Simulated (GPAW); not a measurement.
## Work function of 1T-SrClI monolayer at several levels

Wanted: work functions and dipole of 1T-SrClI monolayer, with the cost of each level. Where a layer proves gapped, the work function hangs on where the smearing puts the Fermi level, and the band edges take its place.

Method: GPAW, PAW setups; layer in a repeated cell with vacuum, relaxation of atoms and in-plane cell, in the first sound run; inputs show where later runs differ, in GPAW 26.7.0.

Report form: the programs' logs are mostly left out.

## 1. Set-up

The cell holds 3 atoms: 1 I, 1 Sr and 1 Cl. Its edges and angles: a = 4.265 Å, b = 4.265 Å, c = 19.657 Å, α = 90.0°, β = 90.0°, γ = 120.0°. Vacuum lies along c.

## 2. Relaxing the atoms

The atoms are relaxed first, since the surface dipole, and with it the work function, follows the positions of the outer layers.

run.py

```python
import json
import numpy as np
from ase import Atoms
from ase.filters import FrechetCellFilter
from ase.optimize import BFGS
from gpaw import GPAW, PW

slab = Atoms(
    ['I', 'Sr', 'Cl'],
    positions=[
        [2.13261, 1.23126, 8.00000],
        [0.00000, 0.00000, 10.14007],
        [-0.00000, 2.46252, 11.65748]],
    cell=[[4.26521, 0.0, 0.0], [-2.13261, 3.69378, 0.0], [0.0, 0.0, 19.6575]],
    pbc=[True, True, True])

slab.calc = GPAW(mode=PW(600), xc='PBE', kpts={'size': (9, 9, 1), 'gamma': True},
                 occupations={'name': 'fermi-dirac', 'width': 0.05}, nbands='160%',
                 convergence={'density': 1e-05}, maxiter=200,
                 symmetry={'tolerance': 1e-3}, txt='slab.txt')
result = {}
# The in-plane cell is free; stress needs a cell that repeats along all three vectors
path = []
opt = BFGS(FrechetCellFilter(slab, mask=[1, 1, 0, 0, 0, 1]), maxstep=0.2)
opt.attach(lambda: path.append((slab.get_potential_energy(), slab.positions.tolist(), slab.get_forces().tolist())))
result['relaxed'] = bool(opt.run(fmax=0.02, steps=45))
result['path'] = path
result['cell'] = slab.cell.tolist()
print('in-plane lattice', slab.cell.cellpar().round(4)[[0, 1, 5]])
energy = slab.get_potential_energy()
fermi = slab.calc.get_fermi_level()
v = slab.calc.get_electrostatic_potential().mean((0, 1)) - fermi
n = slab.calc.get_pseudo_density().mean((0, 1))
L = slab.cell[2, 2]
z = np.arange(len(v)) * L / len(v)
low, high = slab.positions[:, 2].min(), slab.positions[:, 2].max()
below, above = np.interp([low - 5.8, high + 5.8], z, v)
slopes = [np.interp(x, z, np.gradient(v, z)) for x in (low - 5.8, high + 5.8)]
eps = np.array([[slab.calc.get_eigenvalues(k, s) for k in range(len(slab.calc.get_ibz_k_points()))]
                for s in range(slab.calc.get_number_of_spins())]) - fermi
top, bottom = eps[eps < 0].max(), eps[eps > 0].min()
dipole = slab.get_dipole_moment()[2]
print(f'energy {energy:.4f} eV, Fermi level {fermi:.4f} eV, dipole {dipole:.5f} e A')
print(f'potential 5.8 A off the faces, from the Fermi level: lower {below:.4f} eV, upper {above:.4f} eV')
print(f'slope of the potential there: lower {slopes[0]:.5f}, upper {slopes[1]:.5f} eV/A')
print(f'nearest levels on the mesh: {top:.4f} and {bottom:.4f} eV')
print('magnetic moment', round(slab.get_magnetic_moment(), 3))
result.update(energy=energy, fermi=fermi, dipole=dipole, below=below, above=above, slopes=slopes, edges=[top, bottom],
              z=z.tolist(), v=v.tolist(), n=n.tolist(), positions=slab.positions.tolist(),
              forces=slab.get_forces(apply_constraint=False).tolist(), moments=slab.get_magnetic_moments().tolist())
json.dump(result, open('result.json', 'w'))
```

Launch:

```sh
$ OMP_NUM_THREADS=1 OPENBLAS_NUM_THREADS=1 python run.py
```

It took 6.5 min on 1 thread of Intel Xeon Platinum 8488C (Sapphire Rapids), shared host; peak memory 0.53 GiB.

Numbers from this step:

```yaml
dipole_along_the_normal: 0.09768 e·Å
levels_nearest_the_fermi_level_on_the_mesh: -2.112, 2.263 eV from the Fermi level
```

The electrostatic potential energy of an electron (without an applied field's), less the Fermi level, planar mean by z:

```csv
z (Å),"electrostatic potential energy of an electron (without an applied field's), less the Fermi level, planar mean (eV)"
0,4.53
1,4.58
2,4.63
3,4.68
4,4.72
5,4.77
6,4.76
7,3.66
8,-9.17
9,-2.00
10,-9.45
11,-5.28
12,0.0135
13,4.04
14,4.25
15,4.30
16,4.35
17,4.40
18,4.45
19,4.50
```

The pseudo valence density, planar mean oscillates, so the rows of the table below give means over windows of 0.5 Å about each position, cut where the curve ends. Its maxima inside the range that stand out by 2 % of the span (Å: e/Å³): 7.72: 0.213, 8.78: 0.232, 10.18: 0.441. Its minima: 8.25: 0.109, 9.30: 0.179.

Table of pseudo valence density, planar mean by z; means over each step:

```csv
z (Å),"pseudo valence density, planar mean (e/Å³)"
4.5,3.8e-5
5.0,1.7e-4
5.5,7.8e-4
6.0,0.00350
6.5,0.0155
7.0,0.0616
7.5,0.167
8.0,0.157
8.5,0.182
9.0,0.201
9.5,0.226
10.0,0.387
10.5,0.371
11.0,0.314
11.5,0.267
12.0,0.187
12.5,0.0554
13.0,0.0114
13.5,0.00224
14.0,4.5e-4
14.5,9.1e-5
15.0,1.8e-5
```

The relaxation lowered the energy of the cell by 0.187 eV (energies extrapolated to zero smearing; the optimiser's log prints free energies). The largest force left on a free atom is 0.015 eV/Å.

## 3. Plane waves, PBE

With the geometry fixed, the planar mean of the potential gives the vacuum level on each side.

This step: GPAW, PAW setups; slab in vacuum (GPAW 26.7.0).

The cell differs from the one that the last finished run ended in (c 19.657 → 19.226 Å).

run.py: that of step 2 with these lines changed.

```diff
@@ -3,4 +3,2 @@
 from ase import Atoms
-from ase.filters import FrechetCellFilter
-from ase.optimize import BFGS
 from gpaw import GPAW, PW
@@ -10,21 +8,14 @@
     positions=[
-        [2.13261, 1.23126, 8.00000],
-        [0.00000, 0.00000, 10.14007],
-        [-0.00000, 2.46252, 11.65748]],
-    cell=[[4.26521, 0.0, 0.0], [-2.13261, 3.69378, 0.0], [0.0, 0.0, 19.6575]],
-    pbc=[True, True, True])
+        [2.30464, 1.33058, 8.00000],
+        [0.00000, -0.00000, 9.93245],
+        [0.00000, 2.66116, 11.22558]],
+    cell=[[4.60926, 0.0, 0.0], [-2.30464, 3.99174, 0.0], [0.0, 0.0, 19.2256]],
+    pbc=[True, True, False])
 
-slab.calc = GPAW(mode=PW(600), xc='PBE', kpts={'size': (9, 9, 1), 'gamma': True},
+slab.calc = GPAW(mode=PW(400), xc='PBE', kpts={'size': (9, 9, 1), 'gamma': True},
                  occupations={'name': 'fermi-dirac', 'width': 0.05}, nbands='160%',
                  convergence={'density': 1e-05}, maxiter=200,
+                 poissonsolver={'dipolelayer': 'xy'},
                  symmetry={'tolerance': 1e-3}, txt='slab.txt')
 result = {}
-# The in-plane cell is free; stress needs a cell that repeats along all three vectors
-path = []
-opt = BFGS(FrechetCellFilter(slab, mask=[1, 1, 0, 0, 0, 1]), maxstep=0.2)
-opt.attach(lambda: path.append((slab.get_potential_energy(), slab.positions.tolist(), slab.get_forces().tolist())))
-result['relaxed'] = bool(opt.run(fmax=0.02, steps=45))
-result['path'] = path
-result['cell'] = slab.cell.tolist()
-print('in-plane lattice', slab.cell.cellpar().round(4)[[0, 1, 5]])
 energy = slab.get_potential_energy()
```

The job ended after 22 s (1 thread; peak memory 0.24 GiB).

This step gave:

| Property | Result |
| --- | --- |
| dipole along the normal | 0.07651 e·Å |
| levels nearest the Fermi level on the mesh | -2.228, 2.110 eV from the Fermi level |
| upper work function | 4.012 eV |
| lower work function | 4.763 eV |
| upper ionisation energy | 6.239 eV |

Table of electrostatic potential energy of an electron (without an applied field's), less the Fermi level, planar mean by z:

```csv
z (Å),"electrostatic potential energy of an electron (without an applied field's), less the Fermi level, planar mean (eV)"
0.0,4.39
0.5,4.76
1.0,4.76
1.5,4.76
2.0,4.76
2.5,4.76
3.0,4.76
3.5,4.76
4.0,4.76
4.5,4.76
5.0,4.76
5.5,4.74
6.0,4.65
6.5,4.25
7.0,2.52
7.5,-3.68
8.0,-11.4
8.5,-5.22
9.0,-1.64
9.5,-5.87
10.0,-10.1
10.5,-5.47
11.0,-7.73
11.5,-5.10
12.0,1.86
12.5,3.59
13.0,3.92
13.5,3.99
14.0,4.01
14.5,4.01
15.0,4.01
15.5,4.01
16.0,4.01
16.5,4.01
17.0,4.01
17.5,4.01
18.0,4.01
18.5,4.01
19.0,4.15
```

The pseudo valence density, planar mean oscillates, so the rows of the table below give means over windows of 1 Å about each position, cut where the curve ends. Its maxima inside the range that stand out by 2 % of the span (Å: e/Å³): 7.5: 0.212, 8.5: 0.233, 10.0: 0.434. Its minima: 7.9: 0.117, 9.0: 0.177.

Table of pseudo valence density, planar mean by z; means over each step:

```csv
z (Å),"pseudo valence density, planar mean (e/Å³)"
4,2.0e-5
5,4.2e-4
6,0.00866
7,0.107
8,0.169
9,0.212
10,0.377
11,0.293
12,0.130
13,0.00798
14,3.1e-4
15,1.3e-5
```

The layer is gapped, so the Fermi level lies somewhere inside the gap, set by smearing and numerics, and these work functions are no property of the material; the band edges below the vacuum level are. The potential is flat to 2.6e-5 eV/Å where it is read, so the vacuum is wide enough.

## 4. Self-consistent run: xc = "LDA"

The same geometry under LDA, to see how far the functional moves the levels against the vacuum.

run.py: that of step 3 with these lines changed.

```diff
@@ -14,3 +14,3 @@
 
-slab.calc = GPAW(mode=PW(400), xc='PBE', kpts={'size': (9, 9, 1), 'gamma': True},
+slab.calc = GPAW(mode=PW(400), xc='LDA', kpts={'size': (9, 9, 1), 'gamma': True},
                  occupations={'name': 'fermi-dirac', 'width': 0.05}, nbands='160%',
```

The job ended after 20 s (1 thread; peak memory 0.23 GiB).

Numbers from this step:

| Quantity | Value |
| --- | --- |
| dipole along the normal | 0.07413 e·Å |
| levels nearest the Fermi level on the mesh | -2.168, 1.927 eV from the Fermi level |
| upper work function | 4.282 eV |
| lower work function | 5.009 eV |
| upper ionisation energy | 6.450 eV |

The electrostatic potential energy of an electron (without an applied field's), less the Fermi level, planar mean by z:

```csv
z (Å),"electrostatic potential energy of an electron (without an applied field's), less the Fermi level, planar mean (eV)"
0,4.65
1,5.01
2,5.01
3,5.01
4,5.01
5,5.00
6,4.90
7,2.78
8,-11.1
9,-1.29
10,-9.76
11,-7.43
12,2.13
13,4.20
14,4.28
15,4.28
16,4.28
17,4.28
18,4.28
19,4.42
```

The pseudo valence density, planar mean oscillates, so the rows of the table below give means over windows of 1 Å about each position, cut where the curve ends. Its maxima inside the range that stand out by 2 % of the span (Å: e/Å³): 7.5: 0.212, 8.5: 0.234, 10.0: 0.435. Its minima: 7.9: 0.116, 9.0: 0.177.

Pseudo valence density, planar mean against z; means over each step:

z (Å), pseudo valence density, planar mean (e/Å³) and a bar:
```
        4      0.000 
        5      0.000 
        6      0.009 #
        7      0.107 #########
        8      0.169 #############
        9      0.212 #################
       10      0.377 ##############################
       11      0.293 #######################
       12      0.129 ##########
       13      0.008 #
       14      0.000 
       15      0.000
```

Force by atom:

```csv
atom,x (eV/Å),y (eV/Å),z (eV/Å),size
I1,0.000,0.000,0.395,0.395
Sr2,0.000,0.000,-0.081,0.081
Cl3,0.000,0.000,-0.314,0.314
```

The highest filled level lies 2.17 eV under the Fermi level, so the ionisation energy from the upper face is 4.282 + 2.17 = 6.450 eV, against 6.239 eV in the base run.

## 5. Self-consistent run: xc = "vdW-DF2"

The same geometry under vdW-DF2, to see how far the functional moves the levels against the vacuum (the van der Waals functionals take revPBE setups).

run.py: that of step 4 with these lines changed.

```diff
@@ -14,3 +14,3 @@
 
-slab.calc = GPAW(mode=PW(400), xc='LDA', kpts={'size': (9, 9, 1), 'gamma': True},
+slab.calc = GPAW(mode=PW(400), xc='vdW-DF2', kpts={'size': (9, 9, 1), 'gamma': True},
                  occupations={'name': 'fermi-dirac', 'width': 0.05}, nbands='160%',
```

Elapsed: 36 s, on 1 thread; peak memory 0.51 GiB.

Numbers from this step:

| Item | Value |
| --- | --- |
| dipole along the normal | 0.07979 e·Å |
| levels nearest the Fermi level on the mesh | -2.027, 1.012 eV from the Fermi level |
| upper work function | 4.445 eV |
| lower work function | 5.228 eV |
| upper ionisation energy | 6.471 eV |

The highest filled level lies 2.03 eV under the Fermi level, so the ionisation energy from the upper face is 4.445 + 2.03 = 6.471 eV, against 6.239 eV in the base run. The gap on the mesh falls from 4.34 to 3.04 eV, more than a change of this kind should bring; an empty state of the vacuum under the conduction band is the likely cause.

## 6. OptPBE vdW: xc = "optPBE-vdW"

The same geometry under optPBE-vdW, to see how far the functional moves the levels against the vacuum (the van der Waals functionals take revPBE setups).

run.py: that of step 5 with these lines changed.

```diff
@@ -14,3 +14,3 @@
 
-slab.calc = GPAW(mode=PW(400), xc='vdW-DF2', kpts={'size': (9, 9, 1), 'gamma': True},
+slab.calc = GPAW(mode=PW(400), xc='optPBE-vdW', kpts={'size': (9, 9, 1), 'gamma': True},
                  occupations={'name': 'fermi-dirac', 'width': 0.05}, nbands='160%',
```

Wall time 36 s (1 thread); peak memory 0.51 GiB.

Numbers from this step:

```yaml
dipole_along_the_normal: 0.07913 e·Å
levels_nearest_the_fermi_level_on_the_mesh: -2.343, 1.803 eV from the Fermi level
upper_work_function: 4.051 eV
lower_work_function: 4.828 eV
upper_ionisation_energy: 6.395 eV
```

Table of electrostatic potential energy of an electron (without an applied field's), less the Fermi level, planar mean by z:

z (Å), electrostatic potential energy of an electron (without an applied field's), less the Fermi level, planar mean (eV) and a bar from the least value:
```
      0.0        4.4 #############################
      0.5        4.8 ##############################
      1.0        4.8 ##############################
      1.5        4.8 ##############################
      2.0        4.8 ##############################
      2.5        4.8 ##############################
      3.0        4.8 ##############################
      3.5        4.8 ##############################
      4.0        4.8 ##############################
      4.5        4.8 ##############################
      5.0        4.8 ##############################
      5.5        4.8 ##############################
      6.0        4.7 ##############################
      6.5        4.3 #############################
      7.0        2.5 ##########################
      7.5       -3.7 ##############
      8.0      -11.4 
      8.5       -5.3 ###########
      9.0       -1.8 ##################
      9.5       -6.0 ##########
     10.0      -10.2 ##
     10.5       -5.6 ###########
     11.0       -7.8 #######
     11.5       -5.1 ############
     12.0        1.8 ########################
     12.5        3.6 ############################
     13.0        4.0 ############################
     13.5        4.0 #############################
     14.0        4.0 #############################
     14.5        4.1 #############################
     15.0        4.1 #############################
     15.5        4.1 #############################
     16.0        4.1 #############################
     16.5        4.1 #############################
     17.0        4.1 #############################
     17.5        4.1 #############################
     18.0        4.1 #############################
     18.5        4.1 #############################
     19.0        4.2 #############################
```

The highest filled level lies 2.34 eV under the Fermi level, so the ionisation energy from the upper face is 4.051 + 2.34 = 6.395 eV, against 6.239 eV in the base run.

## 7. Self-consistent run: xc = "RPBE"

The same geometry under RPBE, to see how far the functional moves the levels against the vacuum.

run.py: that of step 6 with these lines changed.

```diff
@@ -14,3 +14,3 @@
 
-slab.calc = GPAW(mode=PW(400), xc='optPBE-vdW', kpts={'size': (9, 9, 1), 'gamma': True},
+slab.calc = GPAW(mode=PW(400), xc='RPBE', kpts={'size': (9, 9, 1), 'gamma': True},
                  occupations={'name': 'fermi-dirac', 'width': 0.05}, nbands='160%',
```

Elapsed: 22 s, on 1 thread; peak memory 0.25 GiB.

Numbers from this step:

```yaml
dipole_along_the_normal: 0.07897 e·Å
levels_nearest_the_fermi_level_on_the_mesh: -2.271, 2.182 eV from the Fermi level
upper_work_function: 3.891 eV
lower_work_function: 4.666 eV
upper_ionisation_energy: 6.162 eV
```

Table of electrostatic potential energy of an electron (without an applied field's), less the Fermi level, planar mean by z:

```csv
z (Å),"electrostatic potential energy of an electron (without an applied field's), less the Fermi level, planar mean (eV)"
0,4.28
1,4.67
2,4.67
3,4.67
4,4.67
5,4.66
6,4.55
7,2.41
8,-11.5
9,-1.80
10,-10.3
11,-7.89
12,1.73
13,3.80
14,3.89
15,3.89
16,3.89
17,3.89
18,3.89
19,4.04
```

The highest filled level lies 2.27 eV under the Fermi level, so the ionisation energy from the upper face is 3.891 + 2.27 = 6.162 eV, against 6.239 eV in the base run.

## 8. Self-consistent run: xc = "revPBE"

The same geometry under revPBE, to see how far the functional moves the levels against the vacuum.

run.py: that of step 7 with these lines changed.

```diff
@@ -14,3 +14,3 @@
 
-slab.calc = GPAW(mode=PW(400), xc='RPBE', kpts={'size': (9, 9, 1), 'gamma': True},
+slab.calc = GPAW(mode=PW(400), xc='revPBE', kpts={'size': (9, 9, 1), 'gamma': True},
                  occupations={'name': 'fermi-dirac', 'width': 0.05}, nbands='160%',
```

It took 21 s on 1 thread; peak memory 0.25 GiB.

This step gave:

| Quantity | Value |
| --- | --- |
| levels nearest the Fermi level on the mesh | -2.250, 2.248 eV from the Fermi level |
| upper work function | 3.903 eV |
| lower work function | 4.678 eV |
| upper ionisation energy | 6.153 eV |

The highest filled level lies 2.25 eV under the Fermi level, so the ionisation energy from the upper face is 3.903 + 2.25 = 6.153 eV, against 6.239 eV in the base run.

(Continued in part 2 of 2.)

[Logs are printed without paths, hosts, clocks, repeated set-up lines and the standing remarks that a program may print on its own settings, such as how far it seeks lower states.]

[Hosts, paths, dates, database ids (printed as entryN), source tags and the programs' standing remarks are cut or masked in the printed files.]
